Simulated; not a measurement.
**A scaling study of G0W0 on LiTaF6 (R-3)**

How does the cost of G0W0 grow with the cell? The test case is LiTaF6 (R-3).

Calculated with an electronic-structure code; G0W0 on r2SCAN, plane waves, PAW.

### Step 1. Set-up

The structure is trigonal, space group R-3 (No. 148). Conventional cell: a = 5.169 Å, b = 5.169 Å, c = 13.578 Å, α = 90.00°, β = 90.00°, γ = 120.00°. Nearest to Li lie 6 F at 1.99 Å. Ta has 6 F at 1.91 Å nearest. Nearest to F lie 1 Ta at 1.91 Å and 1 Li at 1.99 Å. Farther neighbours and most contacts between anions are not listed.

The cell and positions are those that the Materials Project relaxed with its own functionals (PBE, PBE+U or r2SCAN), kept fixed. Spin-orbit coupling is left out unless a step names it. The default PAW set here is soft_2. Its files were made with PBE.

### Step 2. 8 atoms (1×1×1 cells), 2×2×2 mesh

Now the one-shot GW correction: screening in the RPA, then the self-energy of the levels asked for.

input.yaml

```yaml
crystal:
  lattice:
    - [2.5846681548, 1.4922588549, 4.5260013833]
    - [-2.5846681548, 1.4922588549, 4.5260013833]
    - [0.0, -2.9845177099, 4.5260013833]
  atoms:
    - { symbol: Li, position: [0.5, 0.5, 0.5] }
    - { symbol: Ta, position: [0.0, 0.0, 0.0] }
    - { symbol: F, position: [0.64967097, 0.24539065, 0.86097381] }
    - { symbol: F, position: [0.24539065, 0.86097381, 0.64967097] }
    - { symbol: F, position: [0.86097381, 0.64967097, 0.24539065] }
    - { symbol: F, position: [0.35032903, 0.75460935, 0.13902619] }
    - { symbol: F, position: [0.75460935, 0.13902619, 0.35032903] }
    - { symbol: F, position: [0.13902619, 0.35032903, 0.75460935] }
kpoints:
  mp_grid: { grid: [2, 2, 2] }
hamiltonian:
  xc: r2scan
scf:
  occupations: { method: fixed }
gw:
  n_empty_bands: 110
  ecut_chi: 60.0
  qp_bands: [v1, c1]
  qp_kpoints: band_edges
  screening: { model: contour_deformation }
```

Command:

```sh
> dft run input.yaml --threads 16 --pin off --max-ram 36864MiB --backend cpu --events-out ev --progress --plain --runs-dir out
```

Numbers of over 12 decimals in the logs are rounded to 6 here.

The log of the run:

```text
Engine: dft, aarch64-unknown-linux-gnu
Pseudopotentials: kind: paw
Pseudopotential: Li, paw, valence charge 3, recommended cutoff 500 eV (meta_gga), Li.paw
Pseudopotential: Ta, paw, valence charge 13, recommended cutoff 500 eV (meta_gga), Ta.paw
Pseudopotential: F, paw, valence charge 7, recommended cutoff 500 eV (meta_gga), F.paw
Functional definition: r2SCAN
  parameter k0 = 0.174
  parameter k1 = 0.065
  parameter a1 = 4.9479
  exchange = r2scan_x(k0 = k0, k1 = k1, a1 = a1)
  correlation = r2scan_c
Crystal: 8 atoms, lattice volume = 104.741 Å³
Basis set: ecut = 500 eV, 2657 PW (Γ), exchange–correlation on 160×160×160 points (64 copies of the dense FFT grid, shifted against one another)
Bands: 37, of which v1, the nominal top of the filled ones, is band 29 counted from 1 (28 counted from 0)
Symmetry: 6 space group operations
Space group: R-3 (ITA 148), of the structure as read, at distance tolerance 4.7e-5 Å
k-points: 4 of 8
Non-local potential: Li, projectors of the file, l = 0: 3, l = 1: 2, l = 2: 1
Non-local potential: Ta, projectors of the file, l = 0: 3, l = 1: 2, l = 2: 2, l = 3: 1
Non-local potential: F, projectors of the file, l = 0: 2, l = 1: 2, l = 2: 1
PAW form: soft (Blöchl's): semilocal exchange-correlation on the pseudo side does not see the compensation charge
PAW frozen core: Ta, regenerated for the run's functional (the file was generated under x = pbe(κ = 0.804, μ = 0.219515), c = pbe(β = 0.066725))
PAW frozen core: F, regenerated for the run's functional (the file was generated under x = pbe(κ = 0.804, μ = 0.219515), c = pbe(β = 0.066725))
PAW one-centre angular grid: Li, 302 points (default); XC on 327 of its mesh's 2665 points in the sphere
PAW one-centre angular grid: Ta, 590 points (default); XC on 160 Gauss nodes
PAW one-centre angular grid: F, 302 points (default); XC on 160 Gauss nodes
Initial density: superposition of atomic densities (neutral atoms: chi_scale 0, normalization atom), corrected by the library's trained network
Initial wavefunctions: pseudopotential atomic-orbital guess
Functional: x = r2scan, c = r2scan; τ floored in thin density (d = 2e-4 eV/Å³)
SCF iter   1: F=—  HF=-15018.448136 eV  |F-HF|=—  |Δ(HF+E_count)|=         —  Δρ=1.12e-2  dr2=1.59e-1  dr2_τ=2.95e-1  ethr=1.77e-3  ⟨swp⟩=4.5  Hψ=521  notcnv=0  defer=21
preconditioner: auto → Resta (q_TF=auto, 2.472 Å⁻¹)  ε∞=3.1  [insulator: Δε(μ)=7.383 eV  Ē_g=17.305 eV  n_scr=26 (ndim 8)  ℏωp=25.1 eV  f_vac=0.186  ε∞_Penn≈3.1]
SCF iter   2: F=—  HF=-15018.504156 eV  |F-HF|=—  |Δ(HF+E_count)|=   5.60e-2  Δρ=5.21e-3  dr2=7.38e-3  dr2_τ=6.95e-3  ethr=2.74e-4  ⟨swp⟩=3.0  Hψ=286  notcnv=0  defer=22
SCF iter   3: F=—  HF=-15018.505244 eV  |F-HF|=—  |Δ(HF+E_count)|=   1.09e-3  Δρ=2.17e-3  dr2=2.37e-3  dr2_τ=4.36e-4  ethr=1.27e-5  ⟨swp⟩=2.2  Hψ=230  notcnv=0  defer=22
SCF iter   4: F=—  HF=-15018.505180 eV  |F-HF|=—  |Δ(HF+E_count)|=   6.41e-5  Δρ=2.41e-4  dr2=4.52e-5  dr2_τ=6.86e-6  ethr=4.09e-6  ⟨swp⟩=2.0  Hψ=168  notcnv=0  defer=22
SCF iter   5: F=—  HF=-15018.505189 eV  |F-HF|=—  |Δ(HF+E_count)|=   8.25e-6  Δρ=4.97e-5  dr2=2.84e-6  dr2_τ=5.10e-7  ethr=7.79e-8  ⟨swp⟩=2.0  Hψ=217  notcnv=0  defer=8
SCF iter   6: F=—  HF=-15018.505189 eV  |F-HF|=—  |Δ(HF+E_count)|=   3.43e-7  Δρ=1.11e-5  dr2=1.39e-7  dr2_τ=3.40e-8  ethr=4.89e-9  ⟨swp⟩=2.5  Hψ=266  notcnv=0  defer=8
SCF iter   7: F=-15018.505189 eV  HF=-15018.505189 eV  |F-HF|=9.97e-10  |Δ(HF+E_count)|=   8.76e-8  Δρ=2.83e-6  dr2=9.52e-9  dr2_τ=6.40e-10  ethr=1.72e-10  ⟨swp⟩=8.2  Hψ=466  notcnv=0
SCF 1 converged in 7 iterations: F = -15018.505189 eV  dr2 = 9.52e-9
[...]
NSCF: frozen V_eff on 4 k-points
G₀W₀ screening: q 1/4
[... further progress lines ...]
NSCF: frozen V_eff on 1 k-points
NSCF: frozen V_eff on 1 k-points
[...]
SCF converged after 7 iterations
Free energy (F): -15018.505189 eV
Harris-Foulkes:  -15018.505189 eV  (|F-HF|=9.97e-10)
Internal energy: -15018.505189 eV  (E = F + TS)
E sigma→0 (E₀):  -15018.505189 eV
Fermi energy:    -0.287408 eV
--- Per-component energies (eV) ---
  E_band       = -738.945714
  E_kinetic    = 1629.824373
  E_local      = -5247.476941  (includes V_loc(G=0)·N_el)
  E_nonlocal   = 416.877992
  E_hartree    = 1940.630603
  E_xc         = -688.045794
  E_vxc        = -931.386915  (∫ρ·V_xc dr)
  E_paw        = -9662.454703  (= ΣΔE_a)
  E_vpaw       = -551.938130  (= ΣTr[D̂ρ^β])
  E_aug_tail   = 0.006051  (compensation charges beyond the density's cutoff)
  E_vtau       = 63.885982  (kinetic-family band-sum trace: ∫τ·v_τ [+ j·A + Jᵃ·Aᵃ] dr)
  E_ewald      = -3406.922141
  E_core_change = -0.944629  (= ΣΔE_core)
  E_smearing   = -0.000000  (= −TS)
  E_closure    = 0.000000  (closes the sum)
  Σ components = -15018.505189   (vs F -15018.505189, Δ=0.00e0)
--- Band table (eV) ---
  k-point 0: bands = [... 25 lower, -0.5472, -0.5412, -0.2874, -0.2874, 6.8189, 6.8306, 6.8306, 9.3125, ... 4 higher]
  k-point 1: bands = [... 25 lower, -0.5596, -0.5484, -0.4647, -0.3569, 6.7468, 6.7909, 6.8673, 10.9332, ... 4 higher]
  k-point 2: bands = [... 25 lower, -0.6026, -0.6009, -0.5809, -0.3179, 6.8121, 6.8250, 6.9077, 11.1234, ... 4 higher]
  k-point 3: bands = [... 25 lower, -0.5622, -0.5622, -0.4527, -0.4527, 6.8459, 6.9007, 6.9007, 11.2790, ... 4 higher]
--- G₀W₀: contour deformation, 5 samples at zero and on the imaginary axis and 0 off it, 8 q-points, 110 empty bands' worth ---
  eigenvalues of the whole cell's RPA ε∞ on this k-mesh (on a slab, of 1 + 4πα/V) = 2.0676, 2.0676, 2.0677; static W/v taken at q = 0 is 0.483637
  bands read: the sum over 139 bands ends inside a degenerate multiplet in 1 slot, whose members it reads at an even weight; the widest, k=0: bands 139 to 140 (counted from 1) at 1/2 each
  gw.qp_kpoints: band_edges: 4 of 4 stored k-points solved, in 1 pass; an edge of the gap read off the rows below is read off those points alone
    ik  band        ε_KS         Σx   Σc(E_QP)       V_xc       Z   E_QP_lin       E_QP  E_QP is
     0    29     -0.2874   -32.0003     5.4575   -24.9049  0.7950    -1.9591    -1.9254  root
     0    30      6.8189   -15.4225    -3.5991   -21.5544  0.8483     9.4026     9.3518  root
     1    29     -0.3569   -31.9023     5.4558   -24.7988  0.7946    -2.0390    -2.0046  root
     1    30      6.7468   -15.2818    -3.5618   -21.3664  0.8493     9.3193     9.2695  root
     2    29     -0.3179   -31.9724     5.4498   -24.8795  0.7950    -1.9950    -1.9610  root
     2    30      6.8121   -15.6994    -3.4653   -21.7025  0.8482     9.3997     9.3498  root
     3    29     -0.4527   -31.7540     5.4463   -24.6485  0.7941    -2.1473    -2.1119  root
     3    30      6.8459   -15.4683    -3.5474   -21.5378  0.8484     9.4178     9.3679  root
```

Run time: 2.1 s. Hardware: 16 threads of Arm Neoverse V2, shared host; peak memory 0.73 GiB; 21 s of CPU time.

In the SCF lines HF is the Harris–Foulkes energy and dr2 the Hartree energy of the density residual, in eV; the loop may stop once dr2 is under the threshold and the program's other checks hold. Hψ counts applications of the Hamiltonian.

This step gave:

- bands summed: 139
- RPA ε∞ on this mesh (eigenvalues): 2.068, 2.068, 2.068
- plane waves in the screening matrix: 119
- q-points in the mesh: 8
- G0W0 gap on the mesh: 11.19 eV
- k of the valence top: 0, 0, 0
- k of the conduction bottom: 0, 0, -0.5
- starting gap on the mesh: 7.034 eV
- Z at the valence top: 0.7950
- Z at the conduction bottom: 0.8493
- least direct G0W0 gap on the computed points: 11.27 eV

The gap on the mesh goes from 7.03 eV to 11.19 eV, a correction of +4.16 eV. Between the two edge states, bare exchange in place of the xc potential would open the gap by 13.18 eV, and correlation takes back 9.02 eV.

### Step 3. No symmetry, 2×2×2 mesh

input.yaml, as its differences from that of step 2:

```diff
@@ -14,2 +14,3 @@
     - { symbol: F, position: [0.13902619, 0.35032903, 0.75460935] }
+  symmetry: { detect: false }
 kpoints:
```

The log of the run:

```text
[...]
Crystal: 8 atoms, lattice volume = 104.741 Å³
Basis set: ecut = 500 eV, 2657 PW (Γ), exchange–correlation on 160×160×160 points (64 copies of the dense FFT grid, shifted against one another)
Bands: 37, of which v1, the nominal top of the filled ones, is band 29 counted from 1 (28 counted from 0)
Symmetry: 1 space group operations
k-points: 8
[...]
3    30      6.8121   -15.6995    -3.4653   -21.7025  0.8482     9.3997     9.3498  root
[...]
6    29     -0.3179   -31.9724     5.4498   -24.8795  0.7950    -1.9950    -1.9610  root
     6    30      6.8121   -15.6994    -3.4653   -21.7024  0.8482     9.3997     9.3498  root
     7    29     -0.4527   -31.7540     5.4463   -24.6485  0.7941    -2.1473    -2.1119  root
     7    30      6.8459   -15.4683    -3.5474   -21.5378  0.8484     9.4178     9.3679  root
[key lines of the parts left out:]
SCF converged after 7 iterations
Free energy (F): -15018.505189 eV
Fermi energy:    -0.287389 eV
```

The job ended after 4.2 s (16 threads; peak memory 0.97 GiB).

This step gave:

- bands summed: 139
- RPA ε∞ on this mesh (eigenvalues): 2.068, 2.068, 2.068
- plane waves in the screening matrix: 119
- G0W0 gap on the mesh: 11.19 eV
- k of the valence top: 0, 0, 0
- k of the conduction bottom: 0, -0.5, 0
- starting gap on the mesh: 7.034 eV
- least direct G0W0 gap on the computed points: 11.27 eV

Against the run with 2×2×2 mesh, 110 empty bands, screening to 60 eV, the gap moves by +0.000 eV.

### Step 4. 1 thread, 2×2×2 mesh

input.yaml, as its differences from that of step 3:

```diff
@@ -14,3 +14,2 @@
     - { symbol: F, position: [0.13902619, 0.35032903, 0.75460935] }
-  symmetry: { detect: false }
 kpoints:
```

Command:

```sh
> dft run input.yaml --threads 1 --pin off --max-ram 36864MiB --backend cpu --events-out ev --progress --plain --runs-dir out
```

The log of the run:

```text
[...]
Crystal: 8 atoms, lattice volume = 104.741 Å³
Basis set: ecut = 500 eV, 2657 PW (Γ), exchange–correlation on 160×160×160 points (64 copies of the dense FFT grid, shifted against one another)
Bands: 37, of which v1, the nominal top of the filled ones, is band 29 counted from 1 (28 counted from 0)
Symmetry: 6 space group operations
[...]
k-points: 4 of 8
[...]
1    29     -0.3569   -31.9023     5.4558   -24.7988  0.7946    -2.0390    -2.0046  root
     1    30      6.7468   -15.2818    -3.5618   -21.3664  0.8493     9.3193     9.2695  root
     2    29     -0.3179   -31.9724     5.4498   -24.8795  0.7950    -1.9950    -1.9610  root
     2    30      6.8121   -15.6994    -3.4653   -21.7025  0.8482     9.3997     9.3498  root
     3    29     -0.4527   -31.7540     5.4463   -24.6485  0.7941    -2.1473    -2.1119  root
     3    30      6.8459   -15.4683    -3.5474   -21.5378  0.8484     9.4178     9.3679  root
[key lines of the parts left out:]
SCF converged after 7 iterations
Free energy (F): -15018.505189 eV
Fermi energy:    -0.287408 eV
```

The job ended after 15 s (1 thread; peak memory 0.52 GiB).

This step gave:

* bands summed: 139
* RPA ε∞ on this mesh (eigenvalues): 2.068, 2.068, 2.068
* plane waves in the screening matrix: 119
* G0W0 gap on the mesh: 11.19 eV
* k of the valence top: 0, 0, 0
* k of the conduction bottom: 0, 0, -0.5
* starting gap on the mesh: 7.034 eV
* least direct G0W0 gap on the computed points: 11.27 eV

Against the run with 2×2×2 mesh, 110 empty bands, screening to 60 eV, the gap moves by +0.000 eV.

### Step 5. 2 threads, 2×2×2 mesh

input.yaml is that of step 4.

Command:

```sh
> dft run input.yaml --threads 2 --pin off --max-ram 36864MiB --backend cpu --events-out ev --progress --plain --runs-dir out
```

The log of the run:

```text
[...]
Crystal: 8 atoms, lattice volume = 104.741 Å³
Basis set: ecut = 500 eV, 2657 PW (Γ), exchange–correlation on 160×160×160 points (64 copies of the dense FFT grid, shifted against one another)
Bands: 37, of which v1, the nominal top of the filled ones, is band 29 counted from 1 (28 counted from 0)
Symmetry: 6 space group operations
[...]
k-points: 4 of 8
[...]
1    29     -0.3569   -31.9023     5.4558   -24.7988  0.7946    -2.0390    -2.0046  root
     1    30      6.7468   -15.2818    -3.5618   -21.3664  0.8493     9.3193     9.2695  root
     2    29     -0.3179   -31.9724     5.4498   -24.8795  0.7950    -1.9950    -1.9610  root
     2    30      6.8121   -15.6994    -3.4653   -21.7025  0.8482     9.3997     9.3498  root
     3    29     -0.4527   -31.7540     5.4463   -24.6485  0.7941    -2.1473    -2.1119  root
     3    30      6.8459   -15.4683    -3.5474   -21.5378  0.8484     9.4178     9.3679  root
[key lines of the parts left out:]
SCF converged after 7 iterations
Free energy (F): -15018.505189 eV
Fermi energy:    -0.287408 eV
```

It took 7.7 s on 2 threads; peak memory 0.58 GiB.

Numbers from this step:

```yaml
bands_summed: 139
rpa_eps_infinity_on_this_mesh_eigenvalues: 2.068, 2.068, 2.068
plane_waves_in_the_screening_matrix: 119
g0w0_gap_on_the_mesh: 11.19 eV
k_of_the_valence_top: 0, 0, 0
k_of_the_conduction_bottom: 0, 0, -0.5
starting_gap_on_the_mesh: 7.034 eV
least_direct_g0w0_gap_on_the_computed_points: 11.27 eV
```

Against the run with 2×2×2 mesh, 110 empty bands, screening to 60 eV, the gap moves by +0.000 eV.

### Step 6. 4 threads, 2×2×2 mesh

input.yaml is that of step 5.

Command:

```sh
> dft run input.yaml --threads 4 --pin off --max-ram 36864MiB --backend cpu --events-out ev --progress --plain --runs-dir out
```

The log of the run:

```text
[...]
Crystal: 8 atoms, lattice volume = 104.741 Å³
Basis set: ecut = 500 eV, 2657 PW (Γ), exchange–correlation on 160×160×160 points (64 copies of the dense FFT grid, shifted against one another)
Bands: 37, of which v1, the nominal top of the filled ones, is band 29 counted from 1 (28 counted from 0)
Symmetry: 6 space group operations
[...]
k-points: 4 of 8
[...]
1    29     -0.3569   -31.9023     5.4558   -24.7988  0.7946    -2.0390    -2.0046  root
     1    30      6.7468   -15.2818    -3.5618   -21.3664  0.8493     9.3193     9.2695  root
     2    29     -0.3179   -31.9724     5.4498   -24.8795  0.7950    -1.9950    -1.9610  root
     2    30      6.8121   -15.6994    -3.4653   -21.7025  0.8482     9.3997     9.3498  root
     3    29     -0.4527   -31.7540     5.4463   -24.6485  0.7941    -2.1473    -2.1119  root
     3    30      6.8459   -15.4683    -3.5474   -21.5378  0.8484     9.4178     9.3679  root
[key lines of the parts left out:]
SCF converged after 7 iterations
Free energy (F): -15018.505189 eV
Fermi energy:    -0.287408 eV
```

It took 4.3 s on 4 threads; peak memory 0.71 GiB; 15 s of CPU time.

(Unchanged from step 5.)

Against the run with 2×2×2 mesh, 110 empty bands, screening to 60 eV, the gap moves by +0.000 eV.

### Step 7. 8 threads, 2×2×2 mesh

input.yaml is that of step 6.

Command:

```sh
> dft run input.yaml --threads 8 --pin off --max-ram 36864MiB --backend cpu --events-out ev --progress --plain --runs-dir out
```

The log of the run:

```text
[...]
Crystal: 8 atoms, lattice volume = 104.741 Å³
Basis set: ecut = 500 eV, 2657 PW (Γ), exchange–correlation on 160×160×160 points (64 copies of the dense FFT grid, shifted against one another)
Bands: 37, of which v1, the nominal top of the filled ones, is band 29 counted from 1 (28 counted from 0)
Symmetry: 6 space group operations
[...]
k-points: 4 of 8
[...]
1    29     -0.3569   -31.9023     5.4558   -24.7988  0.7946    -2.0390    -2.0046  root
     1    30      6.7468   -15.2818    -3.5618   -21.3664  0.8493     9.3193     9.2695  root
     2    29     -0.3179   -31.9724     5.4498   -24.8795  0.7950    -1.9950    -1.9610  root
     2    30      6.8121   -15.6994    -3.4653   -21.7025  0.8482     9.3997     9.3498  root
     3    29     -0.4527   -31.7540     5.4463   -24.6485  0.7941    -2.1473    -2.1119  root
     3    30      6.8459   -15.4683    -3.5474   -21.5378  0.8484     9.4178     9.3679  root
[key lines of the parts left out:]
SCF converged after 7 iterations
Free energy (F): -15018.505189 eV
Fermi energy:    -0.287408 eV
```

It took 2.8 s on 8 threads; peak memory 0.72 GiB.

(Unchanged from step 5.)

Against the run with 2×2×2 mesh, 110 empty bands, screening to 60 eV, the gap moves by +0.000 eV.

### Step 8. 16 atoms (2×1×1 cells), 1×2×2 mesh

input.yaml

```yaml
crystal:
  lattice:
    - [5.1693363096, 2.9845177098, 9.0520027666]
    - [-2.5846681548, 1.4922588549, 4.5260013833]
    - [0.0, -2.9845177099, 4.5260013833]
  atoms:
    - { symbol: Li, position: [0.25, 0.5, 0.5] }
    - { symbol: Ta, position: [0.0, 0.0, 0.0] }
    - { symbol: F, position: [0.324835485, 0.24539065, 0.86097381] }
    - { symbol: F, position: [0.122695325, 0.86097381, 0.64967097] }
    - { symbol: F, position: [0.430486905, 0.64967097, 0.24539065] }
    - { symbol: F, position: [0.175164515, 0.75460935, 0.13902619] }
    - { symbol: F, position: [0.377304675, 0.13902619, 0.35032903] }
    - { symbol: F, position: [0.069513095, 0.35032903, 0.75460935] }
    - { symbol: Li, position: [0.75, 0.5, 0.5] }
    - { symbol: Ta, position: [0.5, 0.0, 0.0] }
    - { symbol: F, position: [0.824835485, 0.24539065, 0.86097381] }
    - { symbol: F, position: [0.622695325, 0.86097381, 0.64967097] }
    - { symbol: F, position: [0.930486905, 0.64967097, 0.24539065] }
    - { symbol: F, position: [0.675164515, 0.75460935, 0.13902619] }
    - { symbol: F, position: [0.877304675, 0.13902619, 0.35032903] }
    - { symbol: F, position: [0.569513095, 0.35032903, 0.75460935] }
kpoints:
  mp_grid: { grid: [1, 2, 2] }
hamiltonian:
  xc: r2scan
scf:
  occupations: { method: fixed }
gw:
  n_empty_bands: 220
  ecut_chi: 60.0
  qp_bands: [v1, c1]
  qp_kpoints: band_edges
  screening: { model: contour_deformation }
```

Command:

```sh
> dft run input.yaml --threads 16 --pin off --max-ram 36864MiB --backend cpu --events-out ev --progress --plain --runs-dir out
```

The log of the run:

```text
[...]
Crystal: 16 atoms, lattice volume = 209.481 Å³
Basis set: ecut = 500 eV, 5313 PW (Γ), exchange–correlation on 320×160×160 points (64 copies of the dense FFT grid, shifted against one another)
Bands: 74, of which v1, the nominal top of the filled ones, is band 58 counted from 1 (57 counted from 0)
Symmetry: 4 space group operations
[...]
k-points: 4
[...]
1    58     -0.3179   -31.9724     5.4498   -24.8795  0.7950    -1.9950    -1.9610  root
     1    59      6.7468   -15.2818    -3.5619   -21.3664  0.8493     9.3192     9.2694  root
     2    58     -0.3179   -31.9725     5.4498   -24.8795  0.7950    -1.9950    -1.9611  root
     2    59      6.7468   -15.2818    -3.5620   -21.3664  0.8492     9.3191     9.2693  root
     3    58     -0.3179   -31.9724     5.4498   -24.8795  0.7950    -1.9951    -1.9611  root
     3    59      6.8121   -15.6995    -3.4654   -21.7025  0.8482     9.3996     9.3497  root
[key lines of the parts left out:]
SCF converged after 7 iterations
Free energy (F): -30037.010378 eV
Fermi energy:    -0.287390 eV
```

It took 7.6 s on 16 threads; peak memory 1.8 GiB; 95 s of CPU time.

This step gave:

```yaml
bands_summed: 278
rpa_eps_infinity_on_this_mesh_eigenvalues: 2.068, 2.068, 2.068
plane_waves_in_the_screening_matrix: 231
g0w0_gap_on_the_mesh: 11.19 eV
k_of_the_valence_top: 0, 0, 0
k_of_the_conduction_bottom: 0, -0.5, 0
starting_gap_on_the_mesh: 7.034 eV
least_direct_g0w0_gap_on_the_computed_points: 11.19 eV
```

The gap on the mesh goes from 7.03 eV to 11.19 eV, a correction of +4.16 eV. Between the two edge states, bare exchange in place of the xc potential would open the gap by 13.18 eV, and correlation takes back 9.02 eV.

[end of part 1 of 2]

[Paths, hosts, dates, memory and timing lines, banners, echoed tables and standing remarks are left out of the program output.]

[Logs are printed without paths, hosts, clocks, repeated set-up lines and the standing remarks that a program may print on its own settings, such as how far it seeks lower states.]

[Runs of the session that timed out or met a known fault of the program may be left out.]

[Cells called generated may have been cut or substituted from an entry of the Crystallography Open Database or the Materials Project.]

[Hosts, paths, dates, database ids (printed as entryN), source tags and the programs' standing remarks are cut or masked in the printed files.]
